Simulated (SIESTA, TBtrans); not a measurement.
# Transport through butadienedithiolate between adatoms on two Al(111) faces, 3 x 3 cell

Which level of theory is enough for the transmission of butadienedithiolate between adatoms on two Al(111) faces, 3 x 3 cell? The current runs along the third cell vector; the first and last atoms are layers of the leads.

Program: SIESTA 5.4.2 and TBtrans 5.4.2. Level of theory: PBE, numerical atomic orbitals (DZP), PseudoDojo norm-conserving files converted to PSML; other levels are named step by step, in the first sound run; inputs show where later runs differ. Results are calculated unless marked as measured.

**1. The starting structure**

The cell holds 84 atoms: 74 Al, 2 S, 4 C and 4 H. Cell: a = 8.570 Å, b = 8.570 Å, c = 30.096 Å, α = 90.0°, β = 90.0°, γ = 60.0°. Regions: left electrode layer, 27 atoms (27 Al); scattering region, 30 atoms (20 Al, 2 S, 4 C and 4 H); right electrode layer, 27 atoms (27 Al). The structure's axis is c.

Structure file:

```xyz
84
Lattice="8.5701 0.0000 0.0000 4.2851 7.4220 0.0000 0.0000 0.0000 30.0961" Properties=species:S:1:pos:R:3 pbc="T T T"
Al    0.0000    0.0000    1.1662
Al    1.4284    2.4740    1.1662
Al    2.8567    4.9480    1.1662
Al    2.8567    0.0000    1.1662
Al    4.2851    2.4740    1.1662
Al    5.7134    4.9480    1.1662
Al    5.7134    0.0000    1.1662
Al    7.1418    2.4740    1.1662
Al    8.5701    4.9480    1.1662
Al    1.4284    0.8247    3.4987
Al    2.8567    3.2986    3.4987
Al    4.2851    5.7726    3.4987
Al    4.2851    0.8247    3.4987
Al    5.7134    3.2986    3.4987
Al    7.1418    5.7726    3.4987
Al    7.1418    0.8247    3.4987
Al    8.5701    3.2986    3.4987
Al    9.9985    5.7726    3.4987
Al    2.8567    1.6493    5.8312
Al    4.2851    4.1233    5.8312
Al    5.7134    6.5973    5.8312
Al    5.7134    1.6493    5.8312
Al    7.1418    4.1233    5.8312
Al    8.5701    6.5973    5.8312
Al    8.5701    1.6493    5.8312
Al    9.9985    4.1233    5.8312
Al   11.4268    6.5973    5.8312
Al    4.2851    2.4740    7.9305
S     3.0855    1.7814    9.6396
C     3.2094    1.8529   11.3633
H     5.0367    2.9080   11.4243
H     2.4034    1.3876   11.9239
C     4.2338    2.4444   11.9938
C     4.3363    2.5036   13.4374
H     6.1667    3.5604   13.5072
H     3.5334    2.0400   14.0068
C     5.3608    3.0951   14.0678
S     5.4847    3.1666   15.7915
Al    4.2851    2.4740   17.5007
Al    1.4284    0.8247   19.5999
Al    2.8567    3.2986   19.5999
Al    4.2851    5.7726   19.5999
Al    4.2851    0.8247   19.5999
Al    5.7134    3.2986   19.5999
Al    7.1418    5.7726   19.5999
Al    7.1418    0.8247   19.5999
Al    8.5701    3.2986   19.5999
Al    9.9985    5.7726   19.5999
Al    2.8567    1.6493   21.9324
Al    4.2851    4.1233   21.9324
Al    5.7134    6.5973   21.9324
Al    5.7134    1.6493   21.9324
Al    7.1418    4.1233   21.9324
Al    8.5701    6.5973   21.9324
Al    8.5701    1.6493   21.9324
Al    9.9985    4.1233   21.9324
Al   11.4268    6.5973   21.9324
Al    0.0000    0.0000   24.2649
Al    1.4284    2.4740   24.2649
Al    2.8567    4.9480   24.2649
Al    2.8567    0.0000   24.2649
Al    4.2851    2.4740   24.2649
Al    5.7134    4.9480   24.2649
Al    5.7134    0.0000   24.2649
Al    7.1418    2.4740   24.2649
Al    8.5701    4.9480   24.2649
Al    1.4284    0.8247   26.5974
Al    2.8567    3.2986   26.5974
Al    4.2851    5.7726   26.5974
Al    4.2851    0.8247   26.5974
Al    5.7134    3.2986   26.5974
Al    7.1418    5.7726   26.5974
Al    7.1418    0.8247   26.5974
Al    8.5701    3.2986   26.5974
Al    9.9985    5.7726   26.5974
Al    2.8567    1.6493   28.9299
Al    4.2851    4.1233   28.9299
Al    5.7134    6.5973   28.9299
Al    5.7134    1.6493   28.9299
Al    7.1418    4.1233   28.9299
Al    8.5701    6.5973   28.9299
Al    8.5701    1.6493   28.9299
Al    9.9985    4.1233   28.9299
Al   11.4268    6.5973   28.9299
```

**2. The electrode**

First the electrode alone: a periodic run of one principal layer, saved for the self-energies. Its Fermi level is the reference for all that follows.

Input file ELEC.fdf:

```
SystemLabel ELEC
NumberOfAtoms 27
NumberOfSpecies 4
%block ChemicalSpeciesLabel
  1 13 Al
  2 16 S
  3 6 C
  4 1 H
%endblock ChemicalSpeciesLabel
LatticeConstant 1.0 Ang
%block LatticeVectors
  8.570134 0.000000 0.000000
  4.285067 7.421954 0.000000
  0.000000 0.000000 6.997485
%endblock LatticeVectors
AtomicCoordinatesFormat Ang
%block AtomicCoordinatesAndAtomicSpecies
  0.000000 0.000000 1.166248 1
  1.428356 2.473985 1.166248 1
  2.856711 4.947969 1.166248 1
  2.856711 0.000000 1.166248 1
  4.285067 2.473985 1.166248 1
  5.713423 4.947969 1.166248 1
  5.713423 0.000000 1.166248 1
  7.141778 2.473985 1.166248 1
  8.570134 4.947969 1.166248 1
  1.428356 0.824662 3.498743 1
  2.856711 3.298646 3.498743 1
  4.285067 5.772631 3.498743 1
  4.285067 0.824662 3.498743 1
  5.713423 3.298646 3.498743 1
  7.141778 5.772631 3.498743 1
  7.141778 0.824662 3.498743 1
  8.570134 3.298646 3.498743 1
  9.998490 5.772631 3.498743 1
  2.856711 1.649323 5.831238 1
  4.285067 4.123308 5.831238 1
  5.713423 6.597292 5.831238 1
  5.713423 1.649323 5.831238 1
  7.141778 4.123308 5.831238 1
  8.570134 6.597292 5.831238 1
  8.570134 1.649323 5.831238 1
  9.998490 4.123308 5.831238 1
  11.426846 6.597292 5.831238 1
%endblock AtomicCoordinatesAndAtomicSpecies
XC.Functional GGA
XC.Authors PBE
PAO.BasisSize DZP
PAO.EnergyShift 0.01 Ry
PAO.SplitNorm 0.15
Mesh.Cutoff 250 Ry
ElectronicTemperature 300 K
Spin non-polarized
MaxSCFIterations 200
SCF.MustConverge true
SCF.DM.Tolerance 0.0001
SCF.H.Tolerance 0.001 eV
SCF.Mixer.Method Pulay
SCF.Mixer.Weight 0.05
SCF.Mixer.History 10
WriteMullikenPop 1
%block kgrid.MonkhorstPack
  4 0 0 0.0
  0 4 0 0.0
  0 0 14 0.0
%endblock kgrid.MonkhorstPack
Diag.ParallelOverK true
TS.HS.Save true
TS.DE.Save true
```

Command:

```console
$ OMP_NUM_THREADS=1 mpirun -n 4 siesta ELEC.fdf > dzp.lead.out
```

What it wrote:

```text
[set-up: chosen lines alone; mixer, timer, moment and ruler lines and repeats of a warning are left out throughout]
                           *  WELCOME TO SIESTA  *
reinit: Reading from file ELEC.fdf
reinit: System Label: ELEC
%block PAO.Basis                 # Define Basis set
# WARNING: This information might be incomplete!
Al                    2                    # Species label, number of l-shells
 n=3   0   2                         # n, l, Nzeta
   6.130      4.449
   1.000      1.000
 n=3   1   2 P   1                   # n, l, Nzeta, Polarization, NzetaPol
   7.969      5.883
   1.000      1.000
S                     2                    # Species label, number of l-shells
 n=3   0   2                         # n, l, Nzeta
   4.449      3.085
   1.000      1.000
 n=3   1   2 P   1                   # n, l, Nzeta, Polarization, NzetaPol
   5.501      3.851
   1.000      1.000
C                     2                    # Species label, number of l-shells
 n=2   0   2                         # n, l, Nzeta
   4.484      3.048
   1.000      1.000
 n=2   1   2 P   1                   # n, l, Nzeta, Polarization, NzetaPol
   5.436      3.692
   1.000      1.000
H                     1                    # Species label, number of l-shells
 n=1   0   2 P   1                   # n, l, Nzeta, Polarization, NzetaPol
   5.233      3.529
   1.000      1.000
%endblock PAO.Basis
siesta: System type = bulk
initatomlists: Number of atoms, orbitals, and projectors:     27   351   486
redata: Spin configuration                          = none
redata: Mesh Cutoff                                 =   250.0000 Ry
redata: Max. number of SCF Iter                     =      200
Total number of electrons:    81.000000
siesta: k-grid: Number of k-points = 124
Attempting to read DM from file... Failed...
InitMesh: MESH = 72 x 72 x 72 = 373248
InitMesh: Mesh cutoff (required, used) =   250.000   260.094 Ry
[...]
iscf     Eharris(eV)        E_KS(eV)     FreeEng(eV)     dDmax    Ef(eV) dHmax(eV)
   scf:    1    -1623.557224    -1700.601497    -1700.622582  1.646963 -4.659080  0.067453
   scf:    2    -1700.607585    -1700.604543    -1700.625588  0.001815 -4.660932  0.063900
   scf:    3    -1700.657862    -1700.631832    -1700.652139  0.031137 -4.695074  0.000674
   scf:    4    -1700.631819    -1700.631825    -1700.652141  0.000165 -4.694970  0.000379
   scf:    5    -1700.631820    -1700.631823    -1700.652142  0.000047 -4.695110  0.000053
SCF Convergence by DM+H criterion
max |DM_out - DM_in|         :     0.0000470320
max |H_out - H_in|      (eV) :     0.0000531692
SCF cycle converged after 5 iterations
[...]
siesta: E_KS(eV) =            -1700.6318
[...]
Max    0.000020    constrained
[...]
siesta: Final energy (eV):
siesta:  Band Struct. =    -738.589939
siesta:       Kinetic =     623.698105
siesta:       Hartree =       2.572968
siesta:         Edftu =       0.000000
siesta:       Eso     =       0.000000
siesta:    Ext. field =       0.000000
siesta:         Exch. =    -678.905535
siesta:         Corr. =    -116.845313
siesta:     Bulk bias =       0.000000
siesta:   Exch.-corr. =    -795.750847
siesta:  Ion-electron =    -570.476854
siesta:       Ion-ion =    -960.675194
siesta:       Ekinion =       0.000000
siesta: D3 dispersion =       0.000000
siesta:         Total =   -1700.631823
siesta:         Fermi =      -4.695110
[...]
WARNING: BASIS_ENTHALPY and BASIS_HARRIS_ENTHALPY files are deprecated. They will be removed in future releases.
[...]
Mulliken Atomic Populations:
Atom #   charge [q] valence [e]  Species
     1     0.000001    2.999999  Al
     2    -0.000001    3.000001  Al
     3    -0.000001    3.000001  Al
     4     0.000002    2.999998  Al
     5    -0.000000    3.000000  Al
     6    -0.000001    3.000001  Al
     7     0.000002    2.999998  Al
     8    -0.000001    3.000001  Al
     9     0.000000    3.000000  Al
    10     0.000000    3.000000  Al
    11    -0.000001    3.000001  Al
    12     0.000000    3.000000  Al
    13     0.000001    2.999999  Al
    14    -0.000001    3.000001  Al
    15     0.000000    3.000000  Al
    16     0.000001    2.999999  Al
    17    -0.000001    3.000001  Al
    18     0.000001    2.999999  Al
    19     0.000000    3.000000  Al
    20    -0.000002    3.000002  Al
    21    -0.000000    3.000000  Al
    22     0.000000    3.000000  Al
    23    -0.000001    3.000001  Al
    24     0.000002    2.999998  Al
    25     0.000000    3.000000  Al
    26    -0.000001    3.000001  Al
    27     0.000000    3.000000  Al
--------------------
 Total    -0.000000
[...]
Job completed
Job completed
```

Elapsed: 66 s, on 4 MPI ranks of Arm Neoverse V1, shared host; peak memory 1.5 GiB.

Numbers from this step:

| Item | Value |
| --- | --- |
| free energy | -1700.6521 eV |
| Fermi energy | -4.695 eV |
| orbitals | 351 |
| largest coupling past the next principal layer | 1.08e-7 eV |

SIESTA lists orbital radii in bohr. The longest on the lead's atoms, 7.97 bohr, is 4.22 Å, so two such orbitals overlap up to 8.43 Å; the nearest atoms of layers two apart are 9.47 Å apart. The projectors of the pseudopotentials let the Hamiltonian reach a little farther than the overlap.

A principal layer may touch only the next one. The stored Hamiltonian's elements past the next layer are 1.1e-7 eV at most, small enough to leave out.

**3. Self-consistent junction, 0 V, case PBE, DZP**

This step: PBE, numerical atomic orbitals (DZP), PseudoDojo norm-conserving files converted to PSML; periodic run of the junction (SIESTA 5.4.2).

The junction runs as a periodic cell, and its Hamiltonian is saved for the transmission.

Input file DEV.fdf:

```
SystemLabel DEV
NumberOfAtoms 84
NumberOfSpecies 4
%block ChemicalSpeciesLabel
  1 13 Al
  2 16 S
  3 6 C
  4 1 H
%endblock ChemicalSpeciesLabel
LatticeConstant 1.0 Ang
%block LatticeVectors
  8.570134 0.000000 0.000000
  4.285067 7.421954 0.000000
  0.000000 0.000000 30.096128
%endblock LatticeVectors
AtomicCoordinatesFormat Ang
%block AtomicCoordinatesAndAtomicSpecies
  0.000000 0.000000 1.166248 1
  1.428356 2.473985 1.166248 1
  2.856711 4.947969 1.166248 1
  2.856711 0.000000 1.166248 1
  4.285067 2.473985 1.166248 1
  5.713423 4.947969 1.166248 1
  5.713423 0.000000 1.166248 1
  7.141778 2.473985 1.166248 1
  8.570134 4.947969 1.166248 1
  1.428356 0.824662 3.498743 1
  2.856711 3.298646 3.498743 1
  4.285067 5.772631 3.498743 1
  4.285067 0.824662 3.498743 1
  5.713423 3.298646 3.498743 1
  7.141778 5.772631 3.498743 1
  7.141778 0.824662 3.498743 1
  8.570134 3.298646 3.498743 1
  9.998490 5.772631 3.498743 1
  2.856711 1.649323 5.831238 1
  4.285067 4.123308 5.831238 1
  5.713423 6.597292 5.831238 1
  5.713423 1.649323 5.831238 1
  7.141778 4.123308 5.831238 1
  8.570134 6.597292 5.831238 1
  8.570134 1.649323 5.831238 1
  9.998490 4.123308 5.831238 1
  11.426846 6.597292 5.831238 1
  4.285067 2.473985 7.930483 1
  3.085481 1.781377 9.639636 2
  3.209374 1.852909 11.363345 3
  5.036721 2.907963 11.424306 4
  2.403448 1.387591 11.923910 4
  4.233790 2.444376 11.993771 3
  4.336350 2.503591 13.437368 3
  6.166697 3.560368 13.507230 4
  3.533417 2.040006 14.006832 4
  5.360768 3.095053 14.067794 3
  5.484660 3.166584 15.791503 2
  4.285067 2.473985 17.500654 1
  1.428356 0.824662 19.599900 1
  2.856711 3.298646 19.599900 1
  4.285067 5.772631 19.599900 1
  4.285067 0.824662 19.599900 1
  5.713423 3.298646 19.599900 1
  7.141778 5.772631 19.599900 1
  7.141778 0.824662 19.599900 1
  8.570134 3.298646 19.599900 1
  9.998490 5.772631 19.599900 1
  2.856711 1.649323 21.932395 1
  4.285067 4.123308 21.932395 1
  5.713423 6.597292 21.932395 1
  5.713423 1.649323 21.932395 1
  7.141778 4.123308 21.932395 1
  8.570134 6.597292 21.932395 1
  8.570134 1.649323 21.932395 1
  9.998490 4.123308 21.932395 1
  11.426846 6.597292 21.932395 1
  0.000000 0.000000 24.264890 1
  1.428356 2.473985 24.264890 1
  2.856711 4.947969 24.264890 1
  2.856711 0.000000 24.264890 1
  4.285067 2.473985 24.264890 1
  5.713423 4.947969 24.264890 1
  5.713423 0.000000 24.264890 1
  7.141778 2.473985 24.264890 1
  8.570134 4.947969 24.264890 1
  1.428356 0.824662 26.597385 1
  2.856711 3.298646 26.597385 1
  4.285067 5.772631 26.597385 1
  4.285067 0.824662 26.597385 1
  5.713423 3.298646 26.597385 1
  7.141778 5.772631 26.597385 1
  7.141778 0.824662 26.597385 1
  8.570134 3.298646 26.597385 1
  9.998490 5.772631 26.597385 1
  2.856711 1.649323 28.929880 1
  4.285067 4.123308 28.929880 1
  5.713423 6.597292 28.929880 1
  5.713423 1.649323 28.929880 1
  7.141778 4.123308 28.929880 1
  8.570134 6.597292 28.929880 1
  8.570134 1.649323 28.929880 1
  9.998490 4.123308 28.929880 1
  11.426846 6.597292 28.929880 1
%endblock AtomicCoordinatesAndAtomicSpecies
XC.Functional GGA
XC.Authors PBE
PAO.BasisSize DZP
PAO.EnergyShift 0.01 Ry
PAO.SplitNorm 0.15
Mesh.Cutoff 250 Ry
ElectronicTemperature 300 K
Spin non-polarized
MaxSCFIterations 200
SCF.MustConverge true
SCF.DM.Tolerance 0.0001
SCF.H.Tolerance 0.001 eV
SCF.Mixer.Method Pulay
SCF.Mixer.Weight 0.05
SCF.Mixer.History 10
WriteMullikenPop 1
%block kgrid.MonkhorstPack
  4 0 0 0.0
  0 4 0 0.0
  0 0 2 0.0
%endblock kgrid.MonkhorstPack
%block TS.Elecs
  Left
  Right
%endblock TS.Elecs
%block TS.Elec.Left
  HS ELEC.TSHS
  DM-init bulk
  chemical-potential Left
  semi-inf-direction -A3
  electrode-position 1
  bulk true
  Eta 0.0001 eV
  Out-of-core false
  tbt.Out-of-core false
%endblock TS.Elec.Left
%block TS.Elec.Right
  HS ELEC.TSHS
  DM-init bulk
  chemical-potential Right
  semi-inf-direction +A3
  electrode-position end -1
  bulk true
  Eta 0.0001 eV
  Out-of-core false
  tbt.Out-of-core false
%endblock TS.Elec.Right
%block TS.ChemPots
  Left
  Right
%endblock TS.ChemPots
%block TS.ChemPot.Left
  mu V/2
  contour.eq
    begin
      C-Left
      T-Left
    end
%endblock TS.ChemPot.Left
%block TS.Contour.C-Left
  part circle
  from -40.0 eV + V/2 to -10 kT + V/2
  points 25
  method g-legendre
%endblock TS.Contour.C-Left
%block TS.Contour.T-Left
  part tail
  from prev to inf
  points 10
  method g-fermi
%endblock TS.Contour.T-Left
%block TS.ChemPot.Right
  mu -V/2
  contour.eq
    begin
      C-Right
      T-Right
    end
%endblock TS.ChemPot.Right
%block TS.Contour.C-Right
  part circle
  from -40.0 eV - V/2 to -10 kT - V/2
  points 25
  method g-legendre
%endblock TS.Contour.C-Right
%block TS.Contour.T-Right
  part tail
  from prev to inf
  points 10
  method g-fermi
%endblock TS.Contour.T-Right
TS.Elecs.Neglect.Principal true
TS.Contours.Eq.Pole 2.5 eV
%block TS.Contours.nEq
  neq
%endblock TS.Contours.nEq
%block TS.Contour.nEq.neq
  part line
  from -|V|/2 - 5 kT to |V|/2 + 5 kT
  delta 0.02 eV
  method mid-rule
%endblock TS.Contour.nEq.neq
SaveElectrostaticPotential true
DM.UseSaveDM true
SolutionMethod diagon
TS.HS.Save true
```

Command:

```console
$ OMP_NUM_THREADS=1 mpirun -n 4 siesta DEV.fdf > dzp.scf0.out
```

What it wrote:

```text
[set-up: chosen lines alone; mixer, timer, moment and ruler lines and repeats of a warning are left out throughout]
                           *  WELCOME TO SIESTA  *
reinit: Reading from file DEV.fdf
reinit: System Label: DEV
# WARNING: This information might be incomplete!
siesta: System type = bulk
initatomlists: Number of atoms, orbitals, and projectors:     84  1060  1420
redata: Spin configuration                          = none
redata: Mesh Cutoff                                 =   250.0000 Ry
redata: Max. number of SCF Iter                     =      200
Total number of electrons:   254.000000
siesta: k-grid: Number of k-points = 23
Attempting to read DM from file... Failed...
InitMesh: MESH = 72 x 72 x 288 = 1492992
InitMesh: Mesh cutoff (required, used) =   250.000   253.085 Ry
[...]
iscf     Eharris(eV)        E_KS(eV)     FreeEng(eV)     dDmax    Ef(eV) dHmax(eV)
   scf:    1    -5747.880021    -5955.618455    -5955.678681  1.919693 -4.604401  8.574702
   scf:    2    -5908.618164    -5953.435048    -5953.505123  0.034700 -4.460458 13.244080
   scf:    3    -5967.356337    -5967.063486    -5967.119639  0.014184 -4.519036  6.199997
   scf:    4    -5969.174665    -5968.309556    -5968.362831  0.018537 -4.496596  4.981618
   scf:    5    -5969.396943    -5969.305505    -5969.358336  0.046231 -4.499241  0.849893
   scf:    6    -5969.424525    -5969.383838    -5969.437194  0.001705 -4.491670  0.383613
   scf:    7    -5969.412935    -5969.407125    -5969.460971  0.001939 -4.484882  0.442714
   scf:    8    -5969.463202    -5969.468498    -5969.523890  0.014250 -4.458828  0.537128
   scf:    9    -5969.310266    -5969.409911    -5969.464358  0.005055 -4.441149  0.944213
   scf:   10    -5969.517326    -5969.507620    -5969.563184  0.002543 -4.433741  0.181347
   scf:   11    -5969.510156    -5969.510252    -5969.566113  0.002527 -4.433553  0.137101
   scf:   12    -5969.511465    -5969.511653    -5969.567469  0.001234 -4.435759  0.072806
   scf:   13    -5969.512794    -5969.512274    -5969.568109  0.001109 -4.434922  0.049298
   scf:   14    -5969.512464    -5969.512383    -5969.568218  0.000169 -4.434247  0.022169
   scf:   15    -5969.512554    -5969.512480    -5969.568333  0.000546 -4.433815  0.004311
   scf:   16    -5969.512490    -5969.512485    -5969.568340  0.000062 -4.433786  0.003965
   scf:   17    -5969.512516    -5969.512502    -5969.568363  0.000315 -4.433734  0.001809
   scf:   18    -5969.512501    -5969.512501    -5969.568364  0.000027 -4.433713  0.001609
   scf:   19    -5969.512500    -5969.512501    -5969.568366  0.000051 -4.433737  0.001480
   scf:   20    -5969.512496    -5969.512498    -5969.568367  0.000071 -4.433711  0.000999
SCF Convergence by DM+H criterion
max |DM_out - DM_in|         :     0.0000708050
max |H_out - H_in|      (eV) :     0.0009991301
SCF cycle converged after 20 iterations
[...]
siesta: E_KS(eV) =            -5969.5125
[...]
Max    1.737712    constrained
[...]
siesta: Final energy (eV):
siesta:  Band Struct. =   -2324.598458
siesta:       Kinetic =    2396.322011
siesta:       Hartree =   12476.825857
siesta:         Edftu =       0.000000
siesta:       Eso     =       0.000000
siesta:    Ext. field =       0.000000
siesta:         Exch. =   -2253.341894
siesta:         Corr. =    -351.066928
siesta:     Bulk bias =       0.000000
siesta:   Exch.-corr. =   -2604.408822
siesta:  Ion-electron =  -27048.839218
siesta:       Ion-ion =    8810.587674
siesta:       Ekinion =       0.000000
siesta: D3 dispersion =       0.000000
siesta:         Total =   -5969.512498
siesta:         Fermi =      -4.433711
[...]
WARNING: BASIS_ENTHALPY and BASIS_HARRIS_ENTHALPY files are deprecated. They will be removed in future releases.
[...]
dhscf: Vacuum level (max, mean) =   -0.355630   -0.551647 eV
[...]
Job completed
Job completed
```

Elapsed: 14 min, on 4 MPI ranks; peak memory 2.4 GiB.

Numbers from this step:

| Quantity | Value |
| --- | --- |
| free energy | -5969.5684 eV |
| Fermi energy | -4.434 eV |
| orbitals | 1060 |
| lead step | 0.3639 eV |

This run is periodic; the leads' self-energies come in only at the next step. Counted from each run's Fermi level, the end layer's on-site energies lie 0.36 eV from those of the bulk electrode, which is much: features of T(E) can be displaced by as much. The largest force on an atom between the electrode layers is 2.0 eV/Å, so this geometry lies well off its minimum at this level.

(Continued in part 2 of 2.)

[Logs are printed without paths, hosts, clocks, repeated set-up lines and the standing remarks that a program may print on its own settings, such as how far it seeks lower states.]

[Hosts, paths, dates, database ids (printed as entryN), source tags and the programs' standing remarks are cut or masked in the printed files.]

[The hand estimate by Mott's formula is printed only where it lies within 25 % of the full integral.]
